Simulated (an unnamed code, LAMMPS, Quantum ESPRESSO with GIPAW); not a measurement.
# Zr2Si5Na2Li2O16: from melt to NMR spectrum

Aim: build a small model, relax it by DFT, and compute the NMR parameters of every atom, sorted by its surroundings. The system is a zirconosilicate glass of 27 atoms, Zr2Si5Na2Li2O16.

### 1. A classical quench

A glass has no crystal structure to start from, so one is made by melting and cooling. A pair potential does this in seconds, where DFT would need days.

5 SiO2, 2 ZrO2, 1 Na2O and 1 Li2O are placed at random in a cube, melted at 3000 K and cooled at 20 K/ps under a pair potential with partial charges, then annealed from 600 K and put through a short minimisation. The parameters are a working set for making starting structures, not a validated force field for this composition.

Contents of glass.data:

```
glass

27 atoms
5 atom types

0 7.0807 xlo xhi
0 7.0807 ylo yhi
0 7.0807 zlo zhi

Masses

1 28.085 # Si
2 91.224 # Zr
3 22.990 # Na
4 6.940 # Li
5 15.999 # O

Atoms # charge

1 1 2.4000 2.8747 0.0083 5.7273
2 1 2.4000 4.0378 3.6895 4.6406
3 1 2.4000 1.1342 2.0453 1.9146
4 1 2.4000 4.0472 1.5303 2.5033
5 1 2.4000 6.5326 5.4559 6.4180
6 2 2.4000 5.8762 4.5866 4.8717
7 2 2.4000 6.2333 6.2168 3.8381
8 3 0.6000 5.7577 2.3468 4.0390
9 3 0.6000 5.0696 7.0388 0.4676
10 4 0.6000 1.6658 6.8101 0.7413
11 4 0.6000 1.6048 5.0565 0.5434
12 5 -1.2000 1.7870 1.6012 4.3009
13 5 -1.2000 5.6475 2.4959 1.7377
14 5 -1.2000 1.7492 6.6765 3.9152
15 5 -1.2000 2.4688 4.8964 4.2333
16 5 -1.2000 4.2982 5.3983 6.8549
17 5 -1.2000 3.7760 1.7358 6.4678
18 5 -1.2000 0.7801 0.8459 6.5634
19 5 -1.2000 3.8750 3.3297 2.4541
20 5 -1.2000 6.5031 0.5508 2.5579
21 5 -1.2000 6.2196 5.1898 2.2523
22 5 -1.2000 5.4963 4.1884 0.8157
23 5 -1.2000 6.1138 2.3102 6.4867
24 5 -1.2000 5.1899 7.0187 5.5943
25 5 -1.2000 0.5020 4.0609 3.9714
26 5 -1.2000 0.4923 3.2995 0.0202
27 5 -1.2000 3.2870 3.5187 0.0718
```

Contents of in.glass:

```
units metal
atom_style charge
boundary p p p
read_data glass.data
pair_style hybrid/overlay coul/dsf 0.25 8.0 pedone 5.5
pair_coeff * * coul/dsf
pair_coeff 1 1 pedone 0 1 1 20 # Si-Si
pair_coeff 1 2 pedone 0 1 1 20 # Si-Zr
pair_coeff 1 3 pedone 0 1 1 20 # Si-Na
pair_coeff 1 4 pedone 0 1 1 20 # Si-Li
pair_coeff 1 5 pedone 0.340554 2.0067 2.1 1 # Si-O
pair_coeff 2 2 pedone 0 1 1 20 # Zr-Zr
pair_coeff 2 3 pedone 0 1 1 20 # Zr-Na
pair_coeff 2 4 pedone 0 1 1 20 # Zr-Li
pair_coeff 2 5 pedone 0.206237 2.479675 2.436997 1 # Zr-O
pair_coeff 3 3 pedone 0 1 1 20 # Na-Na
pair_coeff 3 4 pedone 0 1 1 20 # Na-Li
pair_coeff 3 5 pedone 0.023363 1.763867 3.006315 5 # Na-O
pair_coeff 4 4 pedone 0 1 1 20 # Li-Li
pair_coeff 4 5 pedone 0.001114 3.429506 2.68136 1 # Li-O
pair_coeff 5 5 pedone 0.042395 1.379316 3.618701 22 # O-O
neigh_modify every 1 delay 0 check yes one 4000
minimize 1e-6 1e-6 300 3000
reset_timestep 0
timestep 0.001
velocity all create 3000 6172 mom yes rot yes
thermo_style custom step temp pe press vol density
thermo 5000
fix 1 all nvt temp 3000 3000 0.1
run 20000
unfix 1
timestep 0.002
thermo 5625
dump 1 all custom 13500 quench.dump id type xs ys zs
dump_modify 1 sort id
fix 2 all nvt temp 3000 300 0.1
run 67500
unfix 2
undump 1
thermo 2500
fix 3 all npt temp 600 300 0.1 iso 1.0 1.0 1.0
run 15000
unfix 3
fix 4 all box/relax iso 0.0
minimize 1e-10 1e-8 2000 20000
write_dump all custom final.dump id type xs ys zs modify sort id
```

On the command line:

```
lmp -in in.glass -log none -nocite
```

Numbers of over 12 decimals in the logs are rounded to 6 here.

Log:

```text
LAMMPS
  orthogonal box = (0 0 0) to (7.0807 7.0807 7.0807)
  27 atoms
   Step          Temp          E_pair         E_mol          TotEng         Press
         0   0             -178.45413      0             -178.45413      222365.54
        69   0             -376.86072      0             -376.86072     -2778.1134
69 steps with 27 atoms
Minimization stats:
  Stopping criterion = linesearch alpha is zero
  Energy initial, next-to-last, final =
     -178.454126571154  -376.860724076171  -376.860724076171
   Step          Temp          PotEng         Press          Volume        Density
         0   3000          -376.86072      27557.289      355.00019      2.9876447
      5000   3208.2898     -369.57665     -27327.565      355.00019      2.9876447
     10000   3621.4829     -370.88676     -4550.459       355.00019      2.9876447
     15000   2189.4873     -370.15799     -34771.386      355.00019      2.9876447
     20000   3692.4841     -368.03536      36430.557      355.00019      2.9876447
20000 steps with 27 atoms
   Step          Temp          PotEng         Press          Volume        Density
     20000   3692.4841     -368.03536      36430.557      355.00019      2.9876447
     22500   1723.8133     -368.45921      49465.365      355.00019      2.9876447
     28125   3327.8823     -373.38128     -10512.482      355.00019      2.9876447
     33750   2911.7008     -371.1376       37617.325      355.00019      2.9876447
     39375   2556.0926     -374.51193      33033.409      355.00019      2.9876447
     45000   1825.8574     -373.63208      36156.232      355.00019      2.9876447
     50625   1696.1147     -378.4323       9872.1076      355.00019      2.9876447
     56250   1257.3071     -378.50451     -46304.621      355.00019      2.9876447
     61875   1162.8176     -377.6885      -15301.453      355.00019      2.9876447
     67500   1045.8873     -377.15474      1133.7343      355.00019      2.9876447
     73125   912.66206     -379.01612     -37324.619      355.00019      2.9876447
     78750   798.1868      -380.7386      -42723.162      355.00019      2.9876447
     84375   398.54942     -381.32622     -36722.867      355.00019      2.9876447
     87500   284.66679     -381.56047     -23306.977      355.00019      2.9876447
67500 steps with 27 atoms
   Step          Temp          PotEng         Press          Volume        Density
     87500   284.66679     -381.56047     -23306.977      355.00019      2.9876447
     90000   609.74079     -381.43709      24618.154      337.42594      3.1432511
     92500   488.35125     -381.26282      36978.776      340.56482      3.1142807
     95000   442.39844     -381.53353     -28051.117      350.67807      3.0244675
     97500   377.14414     -381.62489     -47363.816      352.33409      3.0102521
    100000   437.07487     -381.86952     -7644.9654      351.46867      3.0176643
    102500   350.18423     -382.23305     -1077.1499      344.09344      3.0823443
15000 steps with 27 atoms
WARNING: Energy due to 1 extra global DOFs will be included in minimizer energies
   Step          Temp          PotEng         Press          Volume        Density
    102500   350.18423     -382.23305     -1077.1499      344.09344      3.0823443
    102612   350.18423     -382.91979      3888.0065      342.30456      3.0984526
112 steps with 27 atoms
Minimization stats:
  Stopping criterion = linesearch alpha is zero
  Energy initial, next-to-last, final =
     -382.233045011452  -382.919790445724  -382.919790445724
```

### 2. DFT relaxation

NMR parameters follow bond lengths and angles closely, so the start is relaxed by DFT first. Cell and atoms are free.

This step: DFT, PBE, plane waves, PAW, scalar-relativistic, relaxation; PAW set soft_1 (unnamed code).

Contents of input.yaml:

```yaml
crystal:
  lattice:
    - [6.9952658809, 0.0, 0.0]
    - [0.0, 6.9952658809, 0.0]
    - [0.0, 0.0, 6.9952658809]
  atoms:
    - { symbol: Zr, position: [0.068326, 0.514094, 0.528671] }
    - { symbol: Zr, position: [0.103942, 0.268207, 0.032849] }
    - { symbol: Si, position: [0.046741, 0.760098, 0.103348] }
    - { symbol: Si, position: [0.590204, 0.228302, 0.114967] }
    - { symbol: Si, position: [0.575535, 0.50823, 0.452404] }
    - { symbol: Si, position: [0.603087, 0.782016, 0.096045] }
    - { symbol: Si, position: [0.348324, 0.763097, 0.729508] }
    - { symbol: Na, position: [0.310586, 0.00249, 0.333772] }
    - { symbol: Na, position: [0.961399, 0.036854, 0.569832] }
    - { symbol: Li, position: [0.831293, 0.519315, 0.849245] }
    - { symbol: Li, position: [0.362399, 0.219229, 0.700444] }
    - { symbol: O, position: [0.561747, 0.315081, 0.331612] }
    - { symbol: O, position: [0.76823, 0.519801, 0.569419] }
    - { symbol: O, position: [0.426237, 0.942855, 0.625655] }
    - { symbol: O, position: [0.472546, 0.731582, 0.916276] }
    - { symbol: O, position: [0.132587, 0.562471, 0.04695] }
    - { symbol: O, position: [0.79386, 0.293342, 0.03753] }
    - { symbol: O, position: [0.077578, 0.304277, 0.738886] }
    - { symbol: O, position: [0.124075, 0.747275, 0.717145] }
    - { symbol: O, position: [0.562766, 0.665938, 0.286152] }
    - { symbol: O, position: [0.41108, 0.273746, 0.983596] }
    - { symbol: O, position: [0.3844, 0.550574, 0.582528] }
    - { symbol: O, position: [0.127592, 0.968697, 0.054667] }
    - { symbol: O, position: [0.095213, 0.294469, 0.331494] }
    - { symbol: O, position: [0.821651, 0.74599, 0.039956] }
    - { symbol: O, position: [0.053577, 0.744616, 0.336379] }
    - { symbol: O, position: [0.581181, 0.00151, 0.141735] }
  symmetry: { detect: false }
kpoints:
  mp_grid: { grid: [2, 2, 2] }
scf:
  occupations: { method: fermi_dirac, width: 0.05 }
hamiltonian:
  xc: pbe
  pseudopotentials: { kind: paw, paw: { folder: soft_1 } }
output:
  forces: true
  stress: true
relax:
  f_tol: 0.04
  max_steps: 100
  escape_saddle: false
  cell: { stress_tol: 0.4, fix: [] }
```

On the command line:

```
dft run input.yaml --threads 4 --pin off --max-ram 14336MiB --backend cpu --events-out ev --progress --plain --runs-dir out
```

Log:

```text
Engine: dft, aarch64-unknown-linux-gnu
Pseudopotentials: kind: paw
Pseudopotential: Zr, paw, valence charge 12, recommended cutoff 420 eV (normal), soft_1/Zr.paw
Pseudopotential: Si, paw, valence charge 4, recommended cutoff 420 eV (normal), soft_1/Si.paw
Pseudopotential: Na, paw, valence charge 9, recommended cutoff 420 eV (normal), soft_1/Na.paw
Pseudopotential: Li, paw, valence charge 3, recommended cutoff 420 eV (normal), soft_1/Li.paw
Pseudopotential: O, paw, valence charge 6, recommended cutoff 420 eV (normal), soft_1/O.paw
Functional definition: PBE
  parameter kappa = 0.804
  parameter beta = 0.066725
  exchange = pbe_x(kappa = kappa, mu = beta*pi^2/3)
  correlation = pbe_c(beta = beta)
Crystal: 27 atoms, lattice volume = 342.305 Å³
Basis set: ecut = 420 eV, 6667 PW (Γ), exchange–correlation on 96×96×96 points (8 copies of the dense FFT grid, shifted against one another)
Bands: 109, of which v1, the nominal top of the filled ones, is band 82 counted from 1 (81 counted from 0)
Symmetry: 1 space group operations
k-points: 8
Non-local potential: Zr, projectors of the file, l = 0: 3, l = 1: 2, l = 2: 2, l = 3: 1
Non-local potential: Si, projectors of the file, l = 0: 2, l = 1: 2, l = 2: 1
Non-local potential: Na, projectors of the file, l = 0: 3, l = 1: 2, l = 2: 1
Non-local potential: Li, projectors of the file, l = 0: 3, l = 1: 2, l = 2: 1
Non-local potential: O, projectors of the file, l = 0: 2, l = 1: 2, l = 2: 1
PAW form: soft (Blöchl's): semilocal exchange-correlation on the pseudo side does not see the compensation charge
PAW one-centre angular grid: Zr, 590 points (default); XC on 64 Gauss nodes
PAW one-centre angular grid: Si, 110 points (default); XC on 64 Gauss nodes
PAW one-centre angular grid: Na, 110 points (default); XC on 64 Gauss nodes
PAW one-centre angular grid: Li, 110 points (default); XC on 96 Gauss nodes
PAW one-centre angular grid: O, 110 points (default); XC on 64 Gauss nodes
Initial density: superposition of atomic densities (chi_scale 0.1, normalization cell, long waves kept (reshape's long-wave potential 0.53 eV rms))
Initial wavefunctions: pseudopotential atomic-orbital guess
Functional: x = pbe(κ = 0.804, μ = 0.219515), c = pbe(β = 0.066725)
SCF iter   1: F=—  HF=-24053.209158 eV  |F-HF|=—  |Δ(HF+E_count)|=         —  Δρ=9.58e-2  dr2=4.23e1  ethr=3.10e-3  ⟨swp⟩=6.0  Hψ=3624  notcnv=0  defer=34
preconditioner: auto → Resta (q_TF=auto, 2.413 Å⁻¹)  ε∞=3.6  [insulator: Δε(μ)=1.886 eV  Ē_g=14.040 eV  σ=0.050 eV  W_gap=1.00  n_scr=80 (ndim 8)  ℏωp=22.7 eV  f_vac=0.039  D(μ)=0.00/eV (n_scr^D=0)  ε∞_Penn≈3.6]
SCF iter   2: F=—  HF=-24041.865929 eV  |F-HF|=—  |Δ(HF+E_count)|=    1.13e1  Δρ=4.09e-2  dr2=8.55e0  ethr=3.10e-3  ⟨swp⟩=3.0  Hψ=1772  notcnv=0  defer=162
SCF iter   3: F=—  HF=-24039.765820 eV  |F-HF|=—  |Δ(HF+E_count)|=    2.10e0  Δρ=1.83e-2  dr2=2.02e0  ethr=3.10e-3  ⟨swp⟩=2.9  Hψ=1664  notcnv=0  defer=158
SCF iter   4: F=—  HF=-24039.332500 eV  |F-HF|=—  |Δ(HF+E_count)|=   4.33e-1  Δρ=9.59e-3  dr2=3.15e-1  ethr=1.23e-3  ⟨swp⟩=3.4  Hψ=1236  notcnv=0  defer=158
SCF iter   5: F=—  HF=-24039.304789 eV  |F-HF|=—  |Δ(HF+E_count)|=   2.77e-2  Δρ=4.40e-3  dr2=6.91e-2  ethr=1.92e-4  ⟨swp⟩=2.6  Hψ=1435  notcnv=0  defer=157
SCF iter   6: F=—  HF=-24039.305128 eV  |F-HF|=—  |Δ(HF+E_count)|=   3.39e-4  Δρ=1.66e-3  dr2=9.45e-3  ethr=4.21e-5  ⟨swp⟩=2.0  Hψ=1167  notcnv=0  defer=157
SCF iter   7: F=—  HF=-24039.310127 eV  |F-HF|=—  |Δ(HF+E_count)|=   5.00e-3  Δρ=1.04e-3  dr2=3.27e-3  ethr=5.76e-6  ⟨swp⟩=2.0  Hψ=1204  notcnv=0  defer=157
SCF iter   8: F=—  HF=-24039.310416 eV  |F-HF|=—  |Δ(HF+E_count)|=   2.89e-4  Δρ=2.27e-4  dr2=1.84e-4  ethr=1.99e-6  ⟨swp⟩=2.0  Hψ=1137  notcnv=0  defer=157
SCF iter   9: F=—  HF=-24039.310623 eV  |F-HF|=—  |Δ(HF+E_count)|=   2.07e-4  Δρ=1.54e-4  dr2=7.16e-5  ethr=1.12e-7  ⟨swp⟩=2.0  Hψ=1226  notcnv=0  defer=157
[...]
SCF converged after 4 iterations
Free energy (F): -24041.024570 eV
Harris-Foulkes:  -24041.024570 eV  (|F-HF|=3.39e-9)
Internal energy: -24041.024570 eV  (E = F + TS)
E sigma→0 (E₀):  -24041.024570 eV
Fermi energy:    6.241514 eV
--- Per-component energies (eV) ---
  E_band       = -1316.254904
  E_kinetic    = 3844.096124
  E_local      = -12664.431542  (includes V_loc(G=0)·N_el)
  E_nonlocal   = 1607.203013
  E_hartree    = 4614.446831
  E_xc         = -1841.851035
  E_vxc        = -2200.708985  (∫ρ·V_xc dr)
  E_paw        = -11731.110304  (= ΣΔE_a)
  E_vpaw       = -1131.319664  (= ΣTr[D̂ρ^β])
  E_aug_tail   = 0.013294  (compensation charges beyond the density's cutoff)
  E_ewald      = -7869.390950
  E_smearing   = -0.000000  (= −TS)
  E_closure    = -0.000000  (closes the sum)
  Σ components = -24041.024570   (vs F -24041.024570, Δ=0.00e0)
--- Forces (eV/Å), atoms counted from 1 ---
  atom   1  Zr    -0.00881326    -0.00938550    -0.00071290
  atom   2  Zr     0.00621310     0.00164707     0.00444570
  atom   3  Si    -0.00684212    -0.00131462     0.01486476
  atom   4  Si     0.02214071     0.00866221    -0.00689003
  atom   5  Si    -0.03982154    -0.01185721     0.00164664
  atom   6  Si     0.00148139     0.00003500     0.00596749
  atom   7  Si     0.00883164     0.00253960    -0.01741925
  atom   8  Na     0.00299956     0.00429588     0.00614891
  atom   9  Na     0.00657406     0.00476715    -0.00098852
  atom  10  Li    -0.00160465    -0.00227297     0.00412322
  atom  11  Li    -0.00205873    -0.00460338    -0.00673170
  atom  12  O      0.00449919    -0.00295476     0.00460472
  atom  13  O      0.00710853     0.01263006     0.00535511
  atom  14  O     -0.00206053    -0.00489926    -0.00188624
[...]
atom  23  O      0.00266342    -0.00168772     0.00118285
  atom  24  O      0.00069826     0.01292576    -0.00285298
  atom  25  O      0.00115577    -0.00150983     0.00448626
  atom  26  O     -0.00240144    -0.00055354    -0.00322211
  atom  27  O     -0.02331652    -0.00425347    -0.00985012
  max |Σ_I F_I| component: 1.57e-5 eV/Å
--- Stress (GPa, compression-positive) ---
       -0.019941      -0.006944       0.001627
       -0.006921      -0.022256      -0.016216
        0.001650      -0.016210      -0.053149
  P = ⅓ Tr σ = -0.0318 GPa (-0.318 kbar)
--- Relaxed structure (14 steps of the walk, 14 accepted, 2 SCFs on fresh bases) ---
  F+E_penalty+E_count = -24041.02457001 eV   max|allowed force component| = 3.982e-2 eV/Å   (the final SCF, on the basis selected at the relaxed cell)
  cell:  # Å, volume = 357.4186 Å³
    - [7.155670, -0.032893, -0.210271]
    - [-0.032893, 6.939894, -0.068076]
    - [-0.210271, -0.068076, 7.204396]
  atoms:
    - { symbol: Zr, position: [0.058441, 0.493925, 0.528768] }
    - { symbol: Zr, position: [0.101057, 0.287643, 0.038936] }
    - { symbol: Si, position: [0.035178, 0.768293, 0.127006] }
    - { symbol: Si, position: [0.592405, 0.238821, 0.106500] }
    - { symbol: Si, position: [0.584594, 0.518475, 0.433079] }
    - { symbol: Si, position: [0.614344, 0.784533, 0.079644] }
    - { symbol: Si, position: [0.362611, 0.755913, 0.710557] }
    - { symbol: Na, position: [0.331572, 0.026037, 0.344269] }
    - { symbol: Na, position: [0.970428, -0.016569, 0.594944] }
    - { symbol: Li, position: [0.775051, 0.518885, 0.843259] }
    - { symbol: Li, position: [0.348024, 0.194550, 0.742122] }
    - { symbol: O, position: [0.569378, 0.307992, 0.328255] }
    - { symbol: O, position: [0.772524, 0.524937, 0.570904] }
    - { symbol: O, position: [0.421363, 0.961377, 0.636733] }
    - { symbol: O, position: [0.484800, 0.701027, 0.903710] }
    - { symbol: O, position: [0.131707, 0.572969, 0.053915] }
    - { symbol: O, position: [0.784841, 0.310992, 0.020147] }
    - { symbol: O, position: [0.081354, 0.293325, 0.739240] }
    - { symbol: O, position: [0.139173, 0.721295, 0.712419] }
    - { symbol: O, position: [0.570082, 0.677369, 0.270723] }
    - { symbol: O, position: [0.396473, 0.279371, 0.990507] }
    - { symbol: O, position: [0.404843, 0.558677, 0.564371] }
    - { symbol: O, position: [0.117134, 0.980045, 0.076120] }
    - { symbol: O, position: [0.113091, 0.302628, 0.331684] }
    - { symbol: O, position: [0.823165, 0.747424, 0.012073] }
    - { symbol: O, position: [0.022024, 0.748283, 0.351595] }
    - { symbol: O, position: [0.590499, 0.00593751, 0.139590] }
```

Elapsed: 78 s, on 4 threads of Arm Neoverse V1, shared host; peak memory 1.2 GiB.

Relaxation path:

```tsv
step	energy less that of the first step (eV)	largest force component (eV/Å)	pressure (GPa)	volume (Å³)
1	0.0000	2.1616	6.54	342.30
2	-0.9376	1.3235	2.66	351.42
3	-1.3717	0.8026	-0.71	357.40
4	-1.4938	1.4084	0.10	361.21
5	-1.6196	0.2139	0.20	357.18
6	-1.6361	0.1721	-0.07	357.31
7	-1.6444	0.1325	-0.04	357.21
8	-1.6554	0.1159	-0.04	356.47
9	-1.6576	0.0853	0.02	356.21
10	-1.6587	0.0675	0.01	356.22
11	-1.6599	0.0450	0.00	356.02
12	-1.6605	0.0307	-0.02	355.90
13*	-1.7104	0.0318	0.22	355.90
14	-1.7090	0.0537	-0.10	357.67
15	-1.7104	0.0398	-0.04	357.42
16*	-1.7133	0.0398	-0.03	357.42
```

Relaxation steps marked * repeat the geometry before them on a plane-wave basis chosen anew for their cell, so energy and pressure can jump there.

```tsv
cell as run	before	after	change
a (Å)	6.995	7.159	+2.3 %
b (Å)	6.995	6.940	-0.8 %
c (Å)	6.995	7.208	+3.0 %
α (°)	90.00	91.09	+1.2 %
β (°)	90.00	93.35	+3.7 %
γ (°)	90.00	90.52	+0.6 %
volume (Å³/atom)	12.68	13.24	+4.4 %
```

The atoms that moved most (Å, as changes of fractional coordinates times the final cell):

```tsv
atom	dx	dy	dz	length
Na9	0.061	-0.373	0.183	0.420
Li10	-0.401	-0.001	-0.031	0.402
Li11	-0.111	-0.174	0.305	0.368
O26	-0.229	0.025	0.116	0.258
O15	0.091	-0.212	-0.091	0.248
Na8	0.147	0.162	0.070	0.230
O19	0.110	-0.180	-0.035	0.214
O22	0.150	0.057	-0.136	0.210
```

Final coordinates:

```
Zr Si Na Li O
1.0
     7.15567   -0.03289   -0.21027
    -0.03289    6.93989   -0.06808
    -0.21027   -0.06808    7.20440
Zr Si Na Li O
2 5 2 2 16
Direct
  0.05844 0.49393 0.52877
  0.10106 0.28764 0.03894
  0.03518 0.76829 0.12701
  0.59241 0.23882 0.10650
  0.58459 0.51848 0.43308
  0.61434 0.78453 0.07964
  0.36261 0.75591 0.71056
  0.33157 0.02604 0.34427
  0.97043 0.98343 0.59494
  0.77505 0.51889 0.84326
  0.34802 0.19455 0.74212
  0.56938 0.30799 0.32825
  0.77252 0.52494 0.57090
  0.42136 0.96138 0.63673
  0.48480 0.70103 0.90371
  0.13171 0.57297 0.05391
  0.78484 0.31099 0.02015
  0.08135 0.29333 0.73924
  0.13917 0.72130 0.71242
  0.57008 0.67737 0.27072
  0.39647 0.27937 0.99051
  0.40484 0.55868 0.56437
  0.11713 0.98004 0.07612
  0.11309 0.30263 0.33168
  0.82316 0.74742 0.01207
  0.02202 0.74828 0.35160
  0.59050 0.00594 0.13959
```

[end of part 1 of 3]

[Banner, clock, file and message-heading lines were taken out of the pw.x and gipaw.x logs.]

[Logs are printed without paths, hosts, clocks, repeated set-up lines and the standing remarks that a program may print on its own settings, such as how far it seeks lower states.]

[Hosts, paths, dates, database ids (printed as entryN), source tags and the programs' standing remarks are cut or masked in the printed files.]

[Where a shifted k mesh is named, it is that of the shielding runs; field gradients and relaxations by the unnamed code can have run on the unshifted mesh.]

[This study's Quantum ESPRESSO runs used a patched development version (8.0dev).]
